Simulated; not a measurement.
**armchair germanene nanoribbon (N = 3, Cl edges): bands by functional and under strain**

Wanted: the relaxed geometry and the bands of the armchair germanene nanoribbon (N = 3, Cl edges).

Calculated with an electronic-structure code; DFT PBE, plane waves, PAW; relaxation of a wire's period, in the first sound run; inputs show where later runs differ.

## (1) The structure

The cell holds 10 atoms: 6 Ge and 4 Cl. Its edges and angles: a = 14.933 Å, b = 7.670 Å, c = 7.080 Å, α = 90.0°, β = 90.0°, γ = 90.0°. Vacuum lies along a and b. The structure's axis is c.

## (2) Relaxation of atoms and period

Band widths follow the bond lengths, so the wire is relaxed first. The atoms and the third cell vector are free; the box across stays fixed as vacuum. A Fermi-Dirac smearing is set since the result may be a metal. The pressure printed is a third of the stress's trace over the whole box, vacuum included; only the stress along the axis is relaxed.

Input file input.yaml:

```yaml
crystal:
  lattice:
    - [14.933, 0.0, 0.0]
    - [0.0, 7.67, 0.0]
    - [0.0, 0.0, 7.08]
  atoms:
    - { symbol: Ge, position: [0.363127061, 0.543676662, 0.0] }
    - { symbol: Ge, position: [0.636859057, 0.543676662, 0.0] }
    - { symbol: Ge, position: [0.363127061, 0.456323338, 0.333333333] }
    - { symbol: Ge, position: [0.636859057, 0.456323338, 0.333333333] }
    - { symbol: Cl, position: [0.234380232, 0.456323338, 0.490112994] }
    - { symbol: Cl, position: [0.765605886, 0.456323338, 0.490112994] }
    - { symbol: Ge, position: [0.499993059, 0.543676662, 0.5] }
    - { symbol: Ge, position: [0.499993059, 0.456323338, 0.833333333] }
    - { symbol: Cl, position: [0.234380232, 0.543676662, 0.843220339] }
    - { symbol: Cl, position: [0.765605886, 0.543676662, 0.843220339] }
kpoints:
  mp_grid: { grid: [1, 1, 12] }
scf:
  occupations: { method: fermi_dirac, width: 0.05 }
hamiltonian:
  xc: pbe
relax:
  cell: { fix: [a, b, alpha, beta, gamma] }
  max_steps: 60
```

Run with:

```
$ dft run input.yaml --threads 8 --pin off --max-ram 16384MiB --backend cpu --events-out ev --progress --plain --runs-dir out
```

Numbers of over 12 decimals in the logs are rounded to 6 here.

Log:

```text
Engine: dft, x86_64-unknown-linux-gnu
Pseudopotentials: kind: paw
Pseudopotential: Ge, paw, valence charge 14, recommended cutoff 420 eV (normal), Ge.paw
Pseudopotential: Cl, paw, valence charge 7, recommended cutoff 420 eV (normal), Cl.paw
Functional definition: PBE
  parameter kappa = 0.804
  parameter beta = 0.066725
  exchange = pbe_x(kappa = kappa, mu = beta*pi^2/3)
  correlation = pbe_c(beta = beta)
Crystal: 10 atoms, lattice volume = 810.916 Å³
Basis set: ecut = 420 eV, 15883 PW (Γ), exchange–correlation on 200×108×96 points (8 copies of the dense FFT grid, shifted against one another)
Bands: 68, of which v1, the nominal top of the filled ones, is band 56 counted from 1 (55 counted from 0)
Symmetry: 4 space group operations
Space group: P2/m (ITA 10), of the structure as read, at distance tolerance 9.3e-5 Å
k-points: 7 of 12
Non-local potential: Ge, projectors of the file, l = 0: 2, l = 1: 2, l = 2: 3, l = 3: 1
Non-local potential: Cl, projectors of the file, l = 0: 2, l = 1: 2, l = 2: 2
PAW form: soft (Blöchl's): semilocal exchange-correlation on the pseudo side does not see the compensation charge
PAW one-centre angular grid: Ge, 590 points (default); XC on 64 Gauss nodes
PAW one-centre angular grid: Cl, 110 points (default); XC on 64 Gauss nodes
Initial density: superposition of atomic densities (neutral atoms: chi_scale 0, normalization atom), corrected by the library's trained network
Initial wavefunctions: pseudopotential atomic-orbital guess
Functional: x = pbe(κ = 0.804, μ = 0.219515), c = pbe(β = 0.066725)
SCF iter   1: F=—  HF=-30087.118697 eV  |F-HF|=—  |Δ(HF+E_count)|=         —  Δρ=2.84e-3  dr2=8.26e-2  ethr=1.77e-3  ⟨swp⟩=7.0  Hψ=1910  notcnv=0  defer=8
preconditioner: auto → Resta (q_TF=auto, 1.962 Å⁻¹)  ε∞=2.4  [insulator: Δε(μ)=0.590 eV  Ē_g=7.196 eV  σ=0.050 eV  W_gap=0.99  n_scr=104 (ndim 8)  ℏωp=8.6 eV  f_vac=0.622  D(μ)=0.05/eV (n_scr^D=0)  ε∞_Penn≈2.4  vacuum switching on, ρ_ref=3.8e-3 e/Å³]
SCF iter   2: F=—  HF=-30087.100576 eV  |F-HF|=—  |Δ(HF+E_count)|=   1.81e-2  Δρ=1.27e-3  dr2=1.54e-2  ethr=7.38e-5  ⟨swp⟩=2.3  Hψ=805  notcnv=0  defer=34
SCF iter   3: F=—  HF=-30087.102023 eV  |F-HF|=—  |Δ(HF+E_count)|=   1.45e-3  Δρ=3.96e-4  dr2=1.52e-3  ethr=1.38e-5  ⟨swp⟩=2.0  Hψ=884  notcnv=0  defer=34
SCF iter   4: F=—  HF=-30087.101664 eV  |F-HF|=—  |Δ(HF+E_count)|=   3.60e-4  Δρ=1.48e-4  dr2=2.45e-4  ethr=1.36e-6  ⟨swp⟩=2.0  Hψ=834  notcnv=0  defer=34
SCF iter   5: F=—  HF=-30087.101835 eV  |F-HF|=—  |Δ(HF+E_count)|=   1.72e-4  Δρ=6.69e-5  dr2=1.16e-4  ethr=2.19e-7  ⟨swp⟩=3.0  Hψ=874  notcnv=0  defer=34
SCF iter   6: F=—  HF=-30087.101824 eV  |F-HF|=—  |Δ(HF+E_count)|=   1.10e-5  Δρ=2.54e-5  dr2=4.97e-6  ethr=1.03e-7  ⟨swp⟩=2.0  Hψ=548  notcnv=0  defer=34
SCF iter   7: F=—  HF=-30087.101564 eV  |F-HF|=—  |Δ(HF+E_count)|=   2.60e-4  Δρ=1.06e-5  dr2=1.95e-6  ethr=4.44e-9  ⟨swp⟩=2.0  Hψ=838  notcnv=0  defer=34
SCF iter   8: F=-30087.101564 eV  HF=-30087.101564 eV  |F-HF|=2.49e-8  |Δ(HF+E_count)|=   4.44e-7  Δρ=3.46e-6  dr2=9.32e-8  ethr=8.93e-11  ⟨swp⟩=3.0  Hψ=1933  notcnv=0
SCF 1 converged in 8 iterations: F = -30087.101564 eV  dr2 = 9.32e-8
  greatest PAW one-centre occupation: 0.998 electrons in one spin orbital (limit 2), on the Ge atom at site 2 (counted from 0), in its partial waves of l = 2
relax step   1: F+E_penalty+E_count = -30087.10156384 eV  Δ(F+E_penalty+E_count) = +0.000e0 eV  max|allowed force component| = 2.330e0 eV/Å  Δτ_max = 0.0000 Å  P = +0.379 GPa  Ω = 810.916 Å³  fix = [a, b, alpha, beta, gamma]  reactions: a -1.400, b +0.652 GPa; alpha -0.681 GPa/rad  (8 SCF iters, dr2 threshold 1.00e-7 eV, accepted)
Crystal: 10 atoms, lattice volume = 819.349 Å³
Basis set: ecut = 420 eV, 16011 PW (Γ), exchange–correlation on 200×108×96 points (8 copies of the dense FFT grid, shifted against one another)
Initial density: handed on by an earlier stage of this run
Initial wavefunctions: those handed on with the density
iter 1 solved again at ethr=2.19e-4 eV; its pass at ethr=3.10e-3 eV (dr2=2.46e-1 eV) is discarded
SCF iter   1: F=—  HF=-30088.750532 eV  |F-HF|=—  |Δ(HF+E_count)|=         —  Δρ=7.02e-3  dr2=2.52e-1  ethr=2.19e-4  ⟨swp⟩=2.4  Hψ=2546  notcnv=0
preconditioner: auto → Resta (q_TF=auto, 1.958 Å⁻¹)  ε∞=2.4  [insulator: Δε(μ)=0.702 eV  Ē_g=7.243 eV  σ=0.050 eV  W_gap=1.00  n_scr=108 (ndim 8)  ℏωp=8.6 eV  f_vac=0.618  D(μ)=0.01/eV (n_scr^D=0)  ε∞_Penn≈2.4  vacuum switching on, ρ_ref=3.8e-3 e/Å³]
SCF iter   2: F=—  HF=-30088.711232 eV  |F-HF|=—  |Δ(HF+E_count)|=   3.93e-2  Δρ=3.50e-3  dr2=5.76e-2  ethr=2.19e-4  ⟨swp⟩=2.0  Hψ=669  notcnv=0
SCF iter   3: F=—  HF=-30088.708966 eV  |F-HF|=—  |Δ(HF+E_count)|=   2.27e-3  Δρ=6.19e-4  dr2=5.22e-3  ethr=5.14e-5  ⟨swp⟩=2.0  Hψ=680  notcnv=0
SCF iter   4: F=—  HF=-30088.709742 eV  |F-HF|=—  |Δ(HF+E_count)|=   7.76e-4  Δρ=1.96e-4  dr2=6.84e-4  ethr=4.66e-6  ⟨swp⟩=2.0  Hψ=609  notcnv=0
SCF iter   5: F=—  HF=-30088.709553 eV  |F-HF|=—  |Δ(HF+E_count)|=   1.89e-4  Δρ=7.38e-5  dr2=4.53e-5  ethr=6.11e-7  ⟨swp⟩=2.0  Hψ=728  notcnv=0
SCF iter   6: F=—  HF=-30088.709585 eV  |F-HF|=—  |Δ(HF+E_count)|=   3.22e-5  Δρ=2.50e-5  dr2=7.35e-6  ethr=4.04e-8  ⟨swp⟩=2.0  Hψ=728  notcnv=0
SCF iter   7: F=—  HF=-30088.709586 eV  |F-HF|=—  |Δ(HF+E_count)|=   7.89e-7  Δρ=8.99e-6  dr2=1.67e-6  ethr=6.56e-9  ⟨swp⟩=2.0  Hψ=728  notcnv=0
SCF iter   8: F=-30088.709586 eV  HF=-30088.709586 eV  |F-HF|=7.74e-8  |Δ(HF+E_count)|=   1.71e-7  Δρ=3.67e-6  dr2=2.00e-7  ethr=8.93e-10  ⟨swp⟩=4.0  Hψ=1423  notcnv=0
SCF 2 converged in 8 iterations: F = -30088.709586 eV  dr2 = 2.00e-7
  greatest PAW one-centre occupation: 0.998 electrons in one spin orbital (limit 2), on the Ge atom at site 3 (counted from 0), in its partial waves of l = 2
relax step   2: F+E_penalty+E_count = -30088.70958600 eV  Δ(F+E_penalty+E_count) = -1.608e0 eV  max|allowed force component| = 6.852e-1 eV/Å  Δτ_max = 0.1940 Å  P = +0.034 GPa  Ω = 819.349 Å³  energy of the carried Pulay correction = -2.750e-4 eV  fix = [a, b, alpha, beta, gamma]  reactions: a -0.791, b +0.299 GPa; alpha -0.161 GPa/rad  (8 SCF iters, dr2 threshold 1.00e-6 eV, accepted)
Crystal: 10 atoms, lattice volume = 827.065 Å³
Basis set: ecut = 420 eV, 16157 PW (Γ), exchange–correlation on 200×108×96 points (8 copies of the dense FFT grid, shifted against one another)
iter 1 solved again at ethr=1.17e-4 eV; its pass at ethr=3.10e-3 eV (dr2=1.31e-1 eV) is discarded
SCF iter   1: F=—  HF=-30088.952755 eV  |F-HF|=—  |Δ(HF+E_count)|=         —  Δρ=5.01e-3  dr2=1.34e-1  ethr=1.17e-4  ⟨swp⟩=2.7  Hψ=2264  notcnv=0
[...]
relax step   7: F+E_penalty+E_count = -30089.06035928 eV  Δ(F+E_penalty+E_count) = -1.576e-3 eV  max|allowed force component| = 2.152e-2 eV/Å  Δτ_max = 0.0184 Å  P = +0.071 GPa  Ω = 843.084 Å³  energy of the carried Pulay correction = -1.034e-3 eV  fix = [a, b, alpha, beta, gamma]  reactions: a +0.006, b +0.195 GPa; alpha -0.007 GPa/rad  (6 SCF iters, dr2 threshold 1.20e-7 eV, accepted)
relax step   8: F+E_penalty+E_count = -30089.06166018 eV  Δ(F+E_penalty+E_count) = -1.301e-3 eV  max|allowed force component| = 2.208e-2 eV/Å  Δτ_max = 0.0413 Å  P = +0.058 GPa  Ω = 845.528 Å³  energy of the carried Pulay correction = -1.111e-3 eV  fix = [a, b, alpha, beta, gamma]  reactions: a -0.002, b +0.188 GPa; alpha +0.001 GPa/rad  (7 SCF iters, dr2 threshold 2.89e-8 eV, accepted)
relax step   9: F+E_penalty+E_count = -30089.05537983 eV  Δ(F+E_penalty+E_count) = +6.280e-3 eV  max|allowed force component| = 1.003e-1 eV/Å  Δτ_max = 0.0697 Å  P = +0.076 GPa  Ω = 843.300 Å³  energy of the carried Pulay correction = -1.041e-3 eV  fix = [a, b, alpha, beta, gamma]  (8 SCF iters, dr2 threshold 3.05e-8 eV, rejected (line search))
relax step  10: F+E_penalty+E_count = -30089.06250424 eV  Δ(F+E_penalty+E_count) = -8.441e-4 eV  max|allowed force component| = 2.694e-3 eV/Å  Δτ_max = 0.0344 Å  P = +0.066 GPa  Ω = 846.407 Å³  energy of the carried Pulay correction = -1.139e-3 eV  fix = [a, b, alpha, beta, gamma]  reactions: a +0.001, b +0.195 GPa; alpha -0.001 GPa/rad  (10 SCF iters, accepted)
relax step  11: F+E_penalty+E_count = -30089.06271082 eV  Δ(F+E_penalty+E_count) = -2.066e-4 eV  max|allowed force component| = 4.739e-3 eV/Å  Δτ_max = 0.0335 Å  P = +0.062 GPa  Ω = 847.696 Å³  energy of the carried Pulay correction = -1.179e-3 eV  fix = [a, b, alpha, beta, gamma]  reactions: a -0.005, b +0.195 GPa; alpha -0.002 GPa/rad  (9 SCF iters, accepted)
Basis set: ecut = 420 eV, 16581 PW (Γ), exchange–correlation on 200×108×100 points (8 copies of the dense FFT grid, shifted against one another)
Initial wavefunctions: pseudopotential atomic-orbital guess (no wavefunctions were taken with the density)
iter 1 solved again at ethr=2.77e-7 eV; its pass at ethr=3.10e-3 eV (dr2=3.11e-4 eV) is discarded
SCF iter   1: F=—  HF=-30088.963234 eV  |F-HF|=—  |Δ(HF+E_count)|=         —  Δρ=6.12e-4  dr2=9.88e-5  ethr=2.77e-7  ⟨swp⟩=3.3  Hψ=3121  notcnv=0
preconditioner: auto → Resta (q_TF=auto, 1.947 Å⁻¹)  ε∞=2.1  [insulator: Δε(μ)=0.551 eV  Ē_g=8.967 eV  σ=0.050 eV  W_gap=0.99  n_scr=116 (ndim 8)  ℏωp=9.2 eV  f_vac=0.625  D(μ)=0.07/eV (n_scr^D=0)  ε∞_Penn≈2.1  vacuum switching on, ρ_ref=5.8e-3 e/Å³]
SCF iter   2: F=—  HF=-30089.029210 eV  |F-HF|=—  |Δ(HF+E_count)|=   6.60e-2  Δρ=3.07e-4  dr2=2.19e-5  ethr=8.82e-8  ⟨swp⟩=3.0  Hψ=872  notcnv=0
SCF iter   3: F=—  HF=-30089.059201 eV  |F-HF|=—  |Δ(HF+E_count)|=   3.00e-2  Δρ=1.05e-4  dr2=5.79e-6  ethr=1.96e-8  ⟨swp⟩=3.0  Hψ=852  notcnv=0
SCF iter   4: F=—  HF=-30089.063866 eV  |F-HF|=—  |Δ(HF+E_count)|=   4.66e-3  Δρ=2.82e-5  dr2=2.63e-6  ethr=5.17e-9  ⟨swp⟩=3.0  Hψ=946  notcnv=0
SCF iter   5: F=—  HF=-30089.064272 eV  |F-HF|=—  |Δ(HF+E_count)|=   4.06e-4  Δρ=3.67e-6  dr2=2.42e-7  ethr=2.35e-9  ⟨swp⟩=2.0  Hψ=613  notcnv=0
SCF iter   6: F=—  HF=-30089.064277 eV  |F-HF|=—  |Δ(HF+E_count)|=   4.93e-6  Δρ=1.36e-6  dr2=4.79e-8  ethr=2.16e-10  ⟨swp⟩=2.0  Hψ=608  notcnv=0
SCF iter   7: F=—  HF=-30089.064277 eV  |F-HF|=—  |Δ(HF+E_count)|=   1.77e-7  Δρ=4.58e-7  dr2=2.69e-9  ethr=4.28e-11  ⟨swp⟩=2.0  Hψ=596  notcnv=0
SCF iter   8: F=—  HF=-30089.064277 eV  |F-HF|=—  |Δ(HF+E_count)|=   1.16e-8  Δρ=2.46e-7  dr2=4.87e-10  ethr=2.40e-12  ⟨swp⟩=2.0  Hψ=730  notcnv=0
SCF iter   9: F=-30089.064277 eV  HF=-30089.064277 eV  |F-HF|=0.00e0  |Δ(HF+E_count)|=  1.09e-10  Δρ=5.79e-8  dr2=3.44e-11  ethr=1.00e-12  ⟨swp⟩=4.1  Hψ=1542  notcnv=0
SCF 12 converged in 9 iterations: F = -30089.064277 eV  dr2 = 3.44e-11
relax step  12: F+E_penalty+E_count = -30089.06427692 eV  Δ(F+E_penalty+E_count) = -1.566e-3 eV  max|allowed force component| = 4.901e-3 eV/Å  Δτ_max = 0.0000 Å  P = +0.064 GPa  Ω = 847.696 Å³  fix = [a, b, alpha, beta, gamma]  reactions: a -0.004, b +0.196 GPa; alpha -0.002 GPa/rad  stress off target by 1.21e-3 GPa on what of the cell is left free  SCF on the basis re-selected at this cell (its energy is not comparable with the rows above)  (9 SCF iters)
basis re-selected at this cell: Δ(F+E_penalty+E_count) = -1.566e-3 eV, ΔP = +0.002 GPa vs the last step (what re-selecting the basis moved, of the pressure what is left beyond the Pulay correction that the steps carried, after the strain that the cell walked since its last selection, with what the two solves' SCF thresholds leave and, on support functions, any second-order correction that the steps lacked; it is no measure of the basis error at this ecutwfc). The dense FFT grid was sized anew with the basis: this SCF ran on 100×54×50 points, the steps before it on 100×54×48, so part of this shift can come from that change (see relax.cell in the input reference). [rest of the remark cut]
SCF converged after 9 iterations
Free energy (F): -30089.064277 eV
Harris-Foulkes:  -30089.064277 eV  (|F-HF|=0.00e0)
Internal energy: -30089.063092 eV  (E = F + TS)
E sigma→0 (E₀):  -30089.063684 eV
Entropy (-TS):   -0.001185 eV (-0.119 meV/atom)
Fermi energy:    -2.221719 eV
--- Per-component energies (eV) ---
  E_band       = -2017.791755
  E_kinetic    = 1298.895847
  E_local      = -36733.377085  (includes V_loc(G=0)·N_el)
  E_nonlocal   = 2615.135535
  E_hartree    = 16754.124364
  E_xc         = -873.473157
  E_vxc        = -863.328569  (∫ρ·V_xc dr)
  E_paw        = -14744.515010  (= ΣΔE_a)
  E_vpaw       = -1843.367500  (= ΣTr[D̂ρ^β])
  E_aug_tail   = 0.002219  (compensation charges beyond the density's cutoff)
  E_ewald      = 1594.144194
  E_smearing   = -0.001185  (= −TS)
  E_closure    = 0.000000  (closes the sum)
  Σ components = -30089.064277   (vs F -30089.064277, Δ=0.00e0)
--- Forces (eV/Å), atoms counted from 1 ---
  atom   1  Ge    -0.00467112    -0.00099340     0.00166563
  atom   2  Ge     0.00467112    -0.00099340     0.00166563
  atom   3  Ge    -0.00467112     0.00099340    -0.00166563
  atom   4  Ge     0.00467112     0.00099340    -0.00166563
  atom   5  Cl     0.00490091     0.00017919    -0.00071032
  atom   6  Cl    -0.00490091     0.00017919    -0.00071032
  atom   7  Ge    -0.00000000     0.00423775    -0.00003835
  atom   8  Ge     0.00000000    -0.00423775     0.00003835
  atom   9  Cl     0.00490091    -0.00017919     0.00071032
  atom  10  Cl    -0.00490091    -0.00017919     0.00071032
  max |Σ_I F_I| component: 1.08e-19 eV/Å
--- Stress (GPa, compression-positive) ---
       -0.004299      -0.000000      -0.000000
       -0.000000       0.195946       0.002406
       -0.000000       0.002406       0.001206
  P = ⅓ Tr σ = 0.0643 GPa (0.643 kbar)
--- Relaxed structure (11 steps of the walk, 9 accepted, 1 SCFs on fresh bases) ---
  F+E_penalty+E_count = -30089.06427692 eV   max|allowed force component| = 4.901e-3 eV/Å   (the final SCF, on the basis selected at the relaxed cell)
  cell:  # Å, volume = 847.6956 Å³
    - [14.933, 0, 0]
    - [0, 7.67, 0]
    - [0, 0, 7.401121]
  atoms:
    - { symbol: Ge, position: [0.378293, 0.567873, 0.015185] }
    - { symbol: Ge, position: [0.621693, 0.567873, 0.015185] }
    - { symbol: Ge, position: [0.378293, 0.432127, 0.318148] }
    - { symbol: Ge, position: [0.621693, 0.432127, 0.318148] }
    - { symbol: Cl, position: [0.243920, 0.454361, 0.430676] }
    - { symbol: Cl, position: [0.756066, 0.454361, 0.430676] }
    - { symbol: Ge, position: [0.499993, 0.553069, 0.506769] }
    - { symbol: Ge, position: [0.499993, 0.446931, 0.826564] }
    - { symbol: Cl, position: [0.243920, 0.545639, 0.902657] }
    - { symbol: Cl, position: [0.756066, 0.545639, 0.902657] }
```

Wall time 15 s (8 threads of AMD EPYC 9R45, shared host); peak memory 2.3 GiB.

The steps of the relaxation:

| step | energy less that of the first step (eV) | largest force component (eV/Å) | pressure (GPa) | volume (Å³) |
| --- | --- | --- | --- | --- |
| 1 | 0.0000 | 2.3295 | 0.38 | 810.92 |
| 2 | -1.6080 | 0.6852 | 0.03 | 819.35 |
| 3 | -1.8332 | 0.3573 | 0.18 | 827.06 |
| 4 | -1.9314 | 0.2015 | -0.08 | 847.69 |
| 5 | -1.7024 | 0.4951 | 0.41 | 824.70 |
| 6 | -1.9572 | 0.0438 | 0.04 | 841.87 |
| 7 | -1.9588 | 0.0215 | 0.07 | 843.08 |
| 8 | -1.9601 | 0.0221 | 0.06 | 845.53 |
| 9 | -1.9538 | 0.1003 | 0.08 | 843.30 |
| 10 | -1.9609 | 0.0027 | 0.07 | 846.41 |
| 11 | -1.9611 | 0.0047 | 0.06 | 847.70 |
| 12* | -1.9627 | 0.0049 | 0.06 | 847.70 |

Relaxation steps marked * repeat the geometry before them on a plane-wave basis chosen anew for their cell, so energy and pressure can jump there. Relaxation steps 5, 9 were tried and not accepted.

Forces are held to the 4 operations that the run works with; a distortion that breaks them can't arise in this run.

| cell as run | before | after | change |
| --- | --- | --- | --- |
| c (Å) | 7.080 | 7.401 | +4.5 % |

The atoms that moved most (Å, along periodic axes as changes of fractional coordinates times the final cell, across vacuum about the mean position):

| atom | dx | dy | dz | length |
| --- | --- | --- | --- | --- |
| Cl6 | -0.142 | -0.015 | -0.440 | 0.463 |
| Cl5 | 0.142 | -0.015 | -0.440 | 0.463 |
| Cl10 | -0.142 | 0.015 | 0.440 | 0.463 |
| Cl9 | 0.142 | 0.015 | 0.440 | 0.463 |
| Ge3 | 0.226 | -0.186 | -0.112 | 0.314 |
| Ge4 | -0.226 | -0.186 | -0.112 | 0.314 |
| Ge2 | -0.226 | 0.186 | 0.112 | 0.314 |
| Ge1 | 0.226 | 0.186 | 0.112 | 0.314 |

This step gave:

```yaml
energy_at_zero_smearing: -30089.0637 eV
cell_length_along_the_wire: 7.401 Å
```

The cell's length comes to 7.401 Å with spin left out.

(Part 1 of 3 ends here.)

[Logs are printed without paths, hosts, clocks, repeated set-up lines and the standing remarks that a program may print on its own settings, such as how far it seeks lower states.]

[Hosts, paths, dates, database ids (printed as entryN), source tags and the programs' standing remarks are cut or masked in the printed files.]
